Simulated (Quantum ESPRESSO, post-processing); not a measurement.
# 1T-HfSSe, 1 layer: a series in the field along the normal, part 4 of 4

Aim: how the results for 1T-HfSSe, 1 layer change with the field along the normal.

Quantum ESPRESSO 7.5; plane-wave DFT, PBE, GBRV ultrasoft pseudopotentials.

So far. Step 2 (Variable-cell relaxation of the reference):  The last row is no step: it is a fresh SCF in the final cell with a new plane-wave basis, -1 meV from the row before. Step 5 (Band structure, 0 V/Å): Along this path the valence top lies at Γ and the conduction bottom at M.

**7. Self-consistent run, 0.4 V/Å**

Contents of m9.scf.in:

```
&control
  prefix = 'm9.scf'
  outdir = './out'
  pseudo_dir = './pseudo'
  calculation = 'scf'
  tprnfor = .true.
  tefield = .true.
  dipfield = .true.
/
&system
  ibrav = 0
  nat = 3
  ntyp = 3
  ecutwfc = 40
  ecutrho = 200
  occupations = 'smearing'
  smearing = 'fd'
  degauss = 0.002
  edir = 3
  emaxpos = 0.97
  eopreg = 0.04
  eamp = 0.00777876
  nbnd = 18
/
&electrons
  conv_thr = 1e-09
  mixing_beta = 0.4
  electron_maxstep = 120
  mixing_mode = 'plain'
  startingpot = 'file'
/
ATOMIC_SPECIES
  Se  78.9710  se_pbe_v1.uspp.F.UPF
  Hf  178.4900  hf_pbe_v1.uspp.F.UPF
  S   32.0600  s_pbe_v1.4.uspp.F.UPF
CELL_PARAMETERS angstrom
  3.67791337200000 0.00000000000000 0.00000000000000
  -1.83895668600000 3.18516641300000 0.00000000000000
  0.00000000000000 0.00000000000000 20.36212157500000
ATOMIC_POSITIONS crystal
  Se  0.666666666700 0.333333333300 0.425662042700
  Hf  0.000000000000 0.000000000000 0.505825737200
  S   0.333333333300 0.666666666700 0.574471910900
K_POINTS automatic
  12 12 1 0 0 0
```

On the command line:

```sh
$ cp -r out/m0.scf.save out/m9.scf.save
$ OMP_NUM_THREADS=1 mpirun -n 4 pw.x -nk 4 -in m9.scf.in > m9.scf.out
```

The program printed:

```text
[banner, memory and clock lines left out]
Program PWSCF v.7.5 starts
[...]
number of electrons       =        24.00
     number of Kohn-Sham states=           18
     kinetic-energy cutoff     =      40.0000  Ry
     charge density cutoff     =     200.0000  Ry
[...]
number of k points=    74  Fermi-Dirac smearing, width (Ry)=  0.0020
[...]
Dense  grid:    76985 G-vectors     FFT dimensions: (  32,  32, 180)
[...]
The initial density is read from file :
[...]
negative rho (up, down):  1.101E-01 0.000E+00
[...]
Starting wfcs are   21 randomized atomic wfcs
[...]
negative rho (up, down):  1.101E-01 0.000E+00
[...]
estimated scf accuracy    <       0.10374284 Ry
[...]
negative rho (up, down):  1.099E-01 0.000E+00
[...]
estimated scf accuracy    <       0.73053262 Ry
[...]
negative rho (up, down):  1.100E-01 0.000E+00
[...]
estimated scf accuracy    <       0.00231311 Ry
[...]
negative rho (up, down):  1.100E-01 0.000E+00
[...]
estimated scf accuracy    <       0.00053562 Ry
[...]
negative rho (up, down):  1.100E-01 0.000E+00
[...]
estimated scf accuracy    <       0.00003684 Ry
[...]
negative rho (up, down):  1.101E-01 0.000E+00
[...]
estimated scf accuracy    <       0.00000480 Ry
[...]
negative rho (up, down):  1.101E-01 0.000E+00
[...]
estimated scf accuracy    <       0.00000127 Ry
[...]
negative rho (up, down):  1.101E-01 0.000E+00
[...]
estimated scf accuracy    <       0.00000023 Ry
[...]
negative rho (up, down):  1.101E-01 0.000E+00
[...]
estimated scf accuracy    <       0.00000012 Ry
[...]
negative rho (up, down):  1.101E-01 0.000E+00
[...]
estimated scf accuracy    <          2.2E-09 Ry
[...]
negative rho (up, down):  1.101E-01 0.000E+00
[...]
Computed dipole along edir(3) :
        Dipole                0.2455 Ry au,          0.6240 Debye
        Dipole field          0.0019 Ry au,
        E field amplitude [Ha a.u.]:  7.7788E-03
        Potential amp.        0.4331 Ry
        Total length         36.9397 bohr
[...]
the Fermi energy is    -1.3737 ev
!    total energy              =    -226.99023267 Ry
     estimated scf accuracy    <          2.9E-10 Ry
     smearing contrib. (-TS)   =      -0.00000000 Ry
     internal energy E=F+TS    =    -226.99023267 Ry
[...]
one-electron contribution =    -726.89234457 Ry
     hartree contribution      =     363.06549279 Ry
     xc contribution           =    -113.91296407 Ry
     ewald contribution        =     250.75293183 Ry
     electric field correction =      -0.00334866 Ry
     convergence has been achieved in  11 iterations
     negative rho (up, down):  1.101E-01 0.000E+00
[...]
Total force =     0.007968     Total SCF correction =     0.000065
[...]
```

Run time: 49 s. Hardware: 4 MPI ranks of AMD EPYC 7R13 (Zen 3), shared host; peak memory 0.82 GiB.

Read from the output:

| Property | Result |
| --- | --- |
| free energy | -3088.3594 eV |
| Fermi energy | -1.374 eV |
| dipole along the normal | 0.1299 e·Å |
| valence top, on the run's zero | -1.760 eV |
| conduction bottom, on the run's zero | -0.9671 eV |
| gap by band count | 0.7925 eV |

**8. SCF with pw.x, -0.4 V/Å**

m10.scf.in, as its differences from the input of step 7:

```diff
@@ -1,3 +1,3 @@
 &control
-  prefix = 'm9.scf'
+  prefix = 'm10.scf'
   outdir = './out'
@@ -21,3 +21,3 @@
   eopreg = 0.04
-  eamp = 0.00777876
+  eamp = -0.00777876
   nbnd = 18
```

On the command line:

```sh
$ cp -r out/m0.scf.save out/m10.scf.save
$ OMP_NUM_THREADS=1 mpirun -n 4 pw.x -nk 4 -in m10.scf.in > m10.scf.out
```

The program printed:

```text
[banner, memory and clock lines left out]
Program PWSCF v.7.5 starts
[...]
number of electrons       =        24.00
     number of Kohn-Sham states=           18
     kinetic-energy cutoff     =      40.0000  Ry
     charge density cutoff     =     200.0000  Ry
[...]
number of k points=    74  Fermi-Dirac smearing, width (Ry)=  0.0020
[...]
Dense  grid:    76985 G-vectors     FFT dimensions: (  32,  32, 180)
[...]
The initial density is read from file :
[...]
negative rho (up, down):  1.101E-01 0.000E+00
[...]
Starting wfcs are   21 randomized atomic wfcs
[...]
negative rho (up, down):  1.100E-01 0.000E+00
[...]
estimated scf accuracy    <       0.11557436 Ry
[...]
negative rho (up, down):  1.099E-01 0.000E+00
[...]
estimated scf accuracy    <       0.64692260 Ry
[...]
negative rho (up, down):  1.100E-01 0.000E+00
[...]
estimated scf accuracy    <       0.00312858 Ry
[...]
negative rho (up, down):  1.100E-01 0.000E+00
[...]
estimated scf accuracy    <       0.00043059 Ry
[...]
negative rho (up, down):  1.100E-01 0.000E+00
[...]
estimated scf accuracy    <       0.00012972 Ry
[...]
negative rho (up, down):  1.101E-01 0.000E+00
[...]
estimated scf accuracy    <       0.00000765 Ry
[...]
negative rho (up, down):  1.101E-01 0.000E+00
[...]
estimated scf accuracy    <       0.00000129 Ry
[...]
negative rho (up, down):  1.101E-01 0.000E+00
[...]
estimated scf accuracy    <       0.00000034 Ry
[...]
negative rho (up, down):  1.101E-01 0.000E+00
[...]
estimated scf accuracy    <       0.00000001 Ry
[...]
negative rho (up, down):  1.101E-01 0.000E+00
[...]
estimated scf accuracy    <          6.2E-09 Ry
[...]
negative rho (up, down):  1.101E-01 0.000E+00
[...]
estimated scf accuracy    <          1.3E-09 Ry
[...]
negative rho (up, down):  1.101E-01 0.000E+00
[...]
Computed dipole along edir(3) :
        Dipole               -0.2414 Ry au,         -0.6137 Debye
        Dipole field         -0.0019 Ry au,
        E field amplitude [Ha a.u.]: -7.7788E-03
        Potential amp.       -0.4354 Ry
        Total length         36.9397 bohr
[...]
the Fermi energy is    -1.4566 ev
!    total energy              =    -226.99017370 Ry
     estimated scf accuracy    <          1.1E-11 Ry
     smearing contrib. (-TS)   =      -0.00000000 Ry
     internal energy E=F+TS    =    -226.99017370 Ry
[...]
one-electron contribution =    -727.02102599 Ry
     hartree contribution      =     363.19499123 Ry
     xc contribution           =    -113.91376959 Ry
     ewald contribution        =     250.75293183 Ry
     electric field correction =      -0.00330118 Ry
     convergence has been achieved in  12 iterations
     negative rho (up, down):  1.101E-01 0.000E+00
[...]
Total force =     0.008535     Total SCF correction =     0.000006
[...]
```

It took 50 s on 4 MPI ranks; peak memory 0.73 GiB; 3.3 min of CPU time.

Numbers from this step:

* free energy: -3088.3586 eV
* Fermi energy: -1.457 eV
* dipole along the normal: -0.1278 e·Å
* valence top, on the run's zero: -1.822 eV
* conduction bottom, on the run's zero: -1.071 eV
* gap by band count: 0.7512 eV

**9. The series side by side**

The series in one table, energies over the lowest:

```tsv
the field along the normal	dipole (e Å)	gap along the path (eV)	upper vacuum line at the top atoms, over the zero (eV)	lower vacuum line at the bottom atoms, over the zero (eV)	energy (eV)
-0.4 V/Å	-0.1278	0.7512	6.106	5.345	0.0008
-0.3 V/Å	-0.09552	0.756	6.014	5.447	0.0120
-0.2 V/Å	-0.06335	0.761	5.923	5.551	0.0199
-0.1 V/Å	-0.03123	0.7662	5.834	5.655	0.0246
-0.05 V/Å	-0.01505	0.7685	5.789	5.708	0.0258
0 V/Å	0.0009785	0.7713	5.746	5.761	0.0262
0.05 V/Å	0.01711	0.7737	5.702	5.815	0.0257
0.1 V/Å	0.03321	0.7763	5.659	5.868	0.0244
0.2 V/Å	0.06535	0.7818	5.573	5.976	0.0195
0.3 V/Å	0.0976	0.7871	5.488	6.086	0.0114
0.4 V/Å	0.1299	0.7924	5.404	6.198	0.0000
```

**10. The arithmetic**

4πα/A = 180.95 × 0.3221 e Å²/V / 11.715 Å² = 4.97 Å.

In linear response the energy changes by −(p₀ + p)E/2: at 0.2 V/Å, −(0.0010 + 0.0654) × 0.2/2 = -0.0066 eV; the runs give -0.0066 eV.

**11. What came out**

```
4πα/A from the weak fields                                                       : 4.97 Å
gap along the path, at -0.4 V/Å and at 0.4 V/Å                                   : 0.75, 0.79 eV
upper vacuum line at the top atoms, over the zero, at -0.4 V/Å and at 0.4 V/Å    : 6.11, 5.40 eV
lower vacuum line at the bottom atoms, over the zero, at -0.4 V/Å and at 0.4 V/Å : 5.34, 6.20 eV
```

The series holds 11 members; 4πα/A from the weak fields: 4.97 Å (PBE, GBRV ultrasoft). The strongest fields leave the weak-field line by 0.1 % of the induced dipole. From -0.4 V/Å to 0.4 V/Å the gap along the path rises from 0.75 to 0.79 eV. From -0.4 V/Å to 0.4 V/Å the upper vacuum line at the top atoms, over the zero falls from 6.11 to 5.40 eV. From -0.4 V/Å to 0.4 V/Å the lower vacuum line at the bottom atoms, over the zero rises from 5.34 to 6.20 eV. Ions are held; semilocal gaps are too small; in strong fields empty levels can belong to the vacuum.

[Logs are printed without paths, hosts, clocks, repeated set-up lines and the standing remarks that a program may print on its own settings, such as how far it seeks lower states.]

[Hosts, paths, dates, database ids (printed as entryN), source tags and the programs' standing remarks are cut or masked in the printed files.]

[Maps of the electrostatic potential energy from the unnamed code leave out the sawtooth potential of an applied field or a dipole correction, so their vacuum need not be flat; planar profiles and work functions include it.]
